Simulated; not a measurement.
# Generalised stacking fault on (110) of a KCl-RbCl solid solution (80 atoms): cheaper and dearer calculations compared, part 3 of 3

One fixed geometry of generalised stacking fault on (110) of a KCl-RbCl solid solution (80 atoms) is solved on a ladder of settings. A setting counts as converged where the r.m.s. difference of forces stays under 1 % of the r.m.s. force.

Kohn-Sham DFT, PBE, PAW (set soft_2), plane waves.

The cell: 13 Rb, 40 Cl and 27 K. The host structure and its lattice constant were typed by rule, without a check against the phase diagram.

So far. Step 7 (A run with a doubtful setting): The fault in the input: an unknown accuracy word (support_functions.accuracy = "normal"). The fix is to type low, medium or high. Step 8 (Changed: basis.ecutwfc = "800 eV"): Forces differ from the reference by 0.02 meV/Å r.m.s., 0.0073 % of their size, well within a tolerance of 1 %; the energy by -0.10 meV/atom. It took 1.9 min and 7 cycles; the reference's time can't be set against it, since the two runs asked for unlike analyses.

**11. Distances and neighbours**

Bonds and neighbours are counted at the geometry of the runs.

Density 3.00 g/cm³, 24.80 Å³ an atom.

Pair distribution functions g(r), in bins of 0.2 Å:

| r (Å) | total | Cl-Cl | Cl-K | Cl-Rb | K-K | K-Rb | Rb-Rb |
| --- | --- | --- | --- | --- | --- | --- | --- |
| 2.60 | 0.17 | 0.00 | 0.41 | 0.21 | 0.00 | 0.00 | 0.00 |
| 2.80 | 0.10 | 0.00 | 0.20 | 0.20 | 0.00 | 0.00 | 0.00 |
| 3.00 | 0.00 | 0.00 | 0.00 | 0.00 | 0.00 | 0.00 | 0.00 |
| 3.20 | 7.42 | 0.00 | 14.78 | 15.02 | 0.00 | 0.00 | 0.00 |
| 3.40 | 0.00 | 0.00 | 0.00 | 0.00 | 0.00 | 0.00 | 0.00 |
| 3.60 | 4.05 | 8.05 | 0.00 | 0.00 | 7.90 | 8.50 | 7.60 |
| 3.80 | 0.05 | 0.14 | 0.00 | 0.00 | 0.00 | 0.16 | 0.00 |
| 4.00 | 0.00 | 0.00 | 0.00 | 0.00 | 0.00 | 0.00 | 0.00 |
| 4.20 | 0.45 | 0.91 | 0.00 | 0.00 | 1.12 | 0.78 | 0.54 |
| 4.40 | 0.00 | 0.00 | 0.00 | 0.00 | 0.00 | 0.00 | 0.00 |
| 4.60 | 0.19 | 0.00 | 0.42 | 0.29 | 0.00 | 0.00 | 0.00 |
| 4.80 | 0.00 | 0.00 | 0.00 | 0.00 | 0.00 | 0.00 | 0.00 |
| 5.00 | 0.00 | 0.00 | 0.00 | 0.00 | 0.00 | 0.00 | 0.00 |
| 5.20 | 3.96 | 7.94 | 0.00 | 0.00 | 7.66 | 8.21 | 8.02 |
| 5.40 | 0.00 | 0.00 | 0.00 | 0.00 | 0.00 | 0.00 | 0.00 |
| 5.60 | 0.25 | 0.50 | 0.00 | 0.00 | 0.62 | 0.43 | 0.30 |
| 5.80 | 0.30 | 0.00 | 0.66 | 0.49 | 0.00 | 0.00 | 0.00 |
| 6.00 | 4.74 | 0.00 | 9.10 | 10.24 | 0.00 | 0.00 | 0.00 |
| 6.20 | 0.95 | 0.00 | 2.12 | 1.46 | 0.00 | 0.00 | 0.00 |
| 6.40 | 1.76 | 3.52 | 0.00 | 0.00 | 2.90 | 4.67 | 1.39 |
| 6.60 | 0.18 | 0.36 | 0.00 | 0.00 | 0.44 | 0.30 | 0.21 |
| 6.80 | 0.07 | 0.00 | 0.17 | 0.10 | 0.00 | 0.00 | 0.00 |
| 7.00 | 0.42 | 0.00 | 0.93 | 0.66 | 0.00 | 0.00 | 0.00 |
| 7.20 | 0.00 | 0.02 | 0.00 | 0.00 | 0.00 | 0.00 | 0.00 |
| 7.40 | 0.95 | 1.89 | 0.00 | 0.00 | 2.21 | 1.17 | 3.65 |
| 7.60 | 0.41 | 0.81 | 0.00 | 0.00 | 1.00 | 0.69 | 0.48 |
| 7.80 | 0.14 | 0.00 | 0.27 | 0.27 | 0.00 | 0.00 | 0.00 |

Bonds by pair of elements; cutoffs follow the first minimum of g(r), held within bounds set by covalent radii, and pairs that aren't listed don't count as bonded:

| pair A-B | cutoff (Å) | bonds | mean length (Å) | spread (Å) | shortest (Å) | B about A | A about B |
| --- | --- | --- | --- | --- | --- | --- | --- |
| Cl-K | 3.62 | 210 | 3.16 | 0.082 | 2.68 | 5.25 | 7.78 |
| Cl-Rb | 3.62 | 102 | 3.17 | 0.068 | 2.69 | 2.55 | 7.85 |

How many atoms have how many bonded neighbours:

| element | mean | 7 | 8 |
| --- | --- | --- | --- |
| Cl | 7.8 | 8 | 32 |
| K | 7.78 | 6 | 21 |
| Rb | 7.85 | 2 | 11 |

Bond angles, per cent of each kind in bins of 5°:

| angle (°) | Cl-K-Cl | K-Cl-Rb | K-Cl-K | Cl-Rb-Cl | Rb-Cl-Rb |
| --- | --- | --- | --- | --- | --- |
| 65–70 | 2.2 | 1.6 | 3.0 | 2.0 | 2.0 |
| 70–75 | 38.9 | 39.0 | 38.4 | 39.7 | 42.4 |
| 75–80 | 0.0 | 0.0 | 0.0 | 0.0 | 0.0 |
| 80–85 | 0.0 | 0.0 | 0.0 | 0.0 | 0.0 |
| 85–90 | 1.3 | 0.8 | 2.6 | 0.9 | 1.0 |
| 90–95 | 2.1 | 1.6 | 1.3 | 1.4 | 1.0 |
| 95–100 | 0.0 | 0.0 | 0.0 | 0.0 | 0.0 |
| 100–105 | 0.0 | 0.0 | 0.0 | 0.0 | 0.0 |
| 105–110 | 36.1 | 36.7 | 35.6 | 38.3 | 42.4 |
| 110–115 | 4.2 | 2.4 | 5.4 | 2.9 | 4.0 |
| 115–120 | 0.0 | 0.0 | 0.0 | 0.0 | 0.0 |
| 120–125 | 0.0 | 0.0 | 0.0 | 0.0 | 0.0 |
| 125–130 | 0.0 | 0.0 | 0.0 | 0.0 | 0.0 |
| 130–135 | 0.0 | 0.0 | 0.0 | 0.0 | 0.0 |
| 135–140 | 0.0 | 0.0 | 0.0 | 0.0 | 0.0 |
| 140–145 | 1.3 | 1.0 | 0.9 | 0.9 | 1.0 |
| 145–150 | 0.4 | 0.2 | 1.1 | 0.3 | 0.0 |
| 150–155 | 0.0 | 0.0 | 0.0 | 0.0 | 0.0 |
| 155–160 | 0.0 | 0.0 | 0.0 | 0.0 | 0.0 |
| 160–165 | 0.0 | 0.0 | 0.0 | 0.0 | 0.0 |
| 165–170 | 0.0 | 0.0 | 0.0 | 0.0 | 0.0 |
| 170–175 | 0.0 | 0.0 | 0.0 | 0.0 | 0.0 |
| 175–180 | 13.4 | 16.7 | 11.7 | 13.7 | 6.1 |

Bond angles (no mean is given where the spread exceeds 20°):

| angle | count | mean (°) | spread (°) |
| --- | --- | --- | --- |
| Cl-K-Cl | 714 | - | - |
| K-Cl-Rb | 502 | - | - |
| K-Cl-K | 463 | - | - |
| Cl-Rb-Cl | 350 | - | - |
| Rb-Cl-Rb | 99 | - | - |

Bond length by coordination (bonds to H left out):

| element | coordination | atoms | mean bond length (Å) |
| --- | --- | --- | --- |
| Cl | 7 | 8 | 3.11 |
| Cl | 8 | 32 | 3.18 |
| K | 7 | 6 | 3.11 |
| K | 8 | 21 | 3.18 |
| Rb | 7 | 2 | 3.11 |
| Rb | 8 | 11 | 3.18 |

For some of the pairs, g(r) has its first main peak near 3.67 Å (Cl-Cl), 3.18 Å (Cl-K), 3.18 Å (Cl-Rb), 3.67 Å (K-K), 3.67 Å (K-Rb) and 3.68 Å (Rb-Rb). Counting bonds as in the table, 80 % of Cl atoms have 8, 78 % of K atoms have 8 and 85 % of Rb atoms have 8 bonded neighbours.

Local excerpt of 8 atoms (numbers count through the whole input) about K5, which has 7 bonded neighbours where the commonest count for K is 8; x, y, z are measured from there.

| atom | x | y | z | distance (Å) | bonds | Löwdin charge (e) | Fx | Fy | Fz (eV/Å) |
| --- | --- | --- | --- | --- | --- | --- | --- | --- | --- |
| K5 | 0.00 | 0.00 | 0.00 | 0.00 | 7 | 0.77 | 0.02 | 0.03 | -0.89 |
| Cl8 | 0.04 | 0.00 | 2.70 | 2.70 | 7 | -0.70 | 0.06 | 0.15 | 0.75 |
| Cl72 | -1.80 | 0.01 | -2.58 | 3.15 | 8 | -0.70 | 0.05 | -0.10 | 0.24 |
| Cl76 | -1.82 | -2.59 | 0.01 | 3.17 | 7 | -0.70 | -0.10 | 0.14 | -1.57 |
| Cl80 | -1.80 | 2.63 | 0.00 | 3.18 | 7 | -0.70 | -0.04 | -0.18 | -0.70 |
| Cl74 | 1.86 | -2.59 | 0.00 | 3.19 | 7 | -0.70 | 0.07 | 0.14 | -0.86 |
| Cl78 | 1.84 | 2.60 | 0.00 | 3.19 | 7 | -0.70 | 0.02 | -0.13 | -0.59 |
| Cl70 | 1.86 | 0.03 | -2.61 | 3.21 | 8 | -0.70 | -0.11 | -0.17 | 0.29 |

The column of bonds counts only the pairs Cl-K within 3.62 Å, Cl-Rb within 3.62 Å; other neighbours, such as metal atoms beside each other in a compound, aren't counted, and periodic images can show an atom twice.

**12. What came out**

```yaml
free_energy_per_atom: -1591.5015 eV/atom
density: 3 g/cm³
pressure: 5.484 GPa
r_m_s_force_component: 0.2741 eV/Å
spacing_of_highest_filled_and_lowest_empty_level: 5.502 eV
wall_time_of_the_6_dft_runs: 8.5 min
```

Tightening the reference moves its forces by 0.0073 % with a cutoff of 800 eV and 0.29 % with the k-mesh 3×2×2, within the tolerance. Among the changes of functional, dispersion, potentials or spin set against this reference, functional LDA moves the forces most, by 22 meV/Å r.m.s. (8.0 %).

Between filled and empty levels lie 5.50 eV (on the run's k-points); a semilocal functional tends to put such gaps too low. Forces differ by site in this geometry: Cl atoms with 7 neighbours bear 0.90 eV/Å on average, against 0.23 eV/Å for those with 8. Counting bonds as in the table, 80 % of Cl atoms have 8, 78 % of K atoms have 8 and 85 % of Rb atoms have 8 bonded neighbours.

What to keep in mind: The geometry was built by rule, was displaced at random and isn't relaxed at this level: its force components are 0.27 eV/Å r.m.s. The pressure of 5.5 GPa says that the cell would expand at this level of theory.

Wall times in the study that this comes from, which may hold more runs than are used here (K27Rb13Cl40, 80 atoms), all on 8 threads of Arm Neoverse V2, shared host:

| run | level | k-mesh | cutoff | wall time |
| --- | --- | --- | --- | --- |
| SCF and DOS | PBE | 2×1×1 | 420 eV | 43 s |
| SCF and DOS | LDA | 2×1×1 | 420 eV | 40 s |
| SCF and DOS | RPBE | 2×1×1 | 420 eV | 41 s |
| SCF and DOS | PBE | 3×2×2 | 420 eV | 3.7 min |
| SCF and DOS | – | 2×1×1 | 420 eV | 46 s |
| SCF and DOS (altered settings) | PBE | 2×1×1 | 800 eV | 1.9 min |

[Logs are printed without paths, hosts, clocks, repeated set-up lines and the standing remarks that a program may print on its own settings, such as how far it seeks lower states.]

[Hosts, paths, dates, database ids (printed as entryN), source tags and the programs' standing remarks are cut or masked in the printed files.]
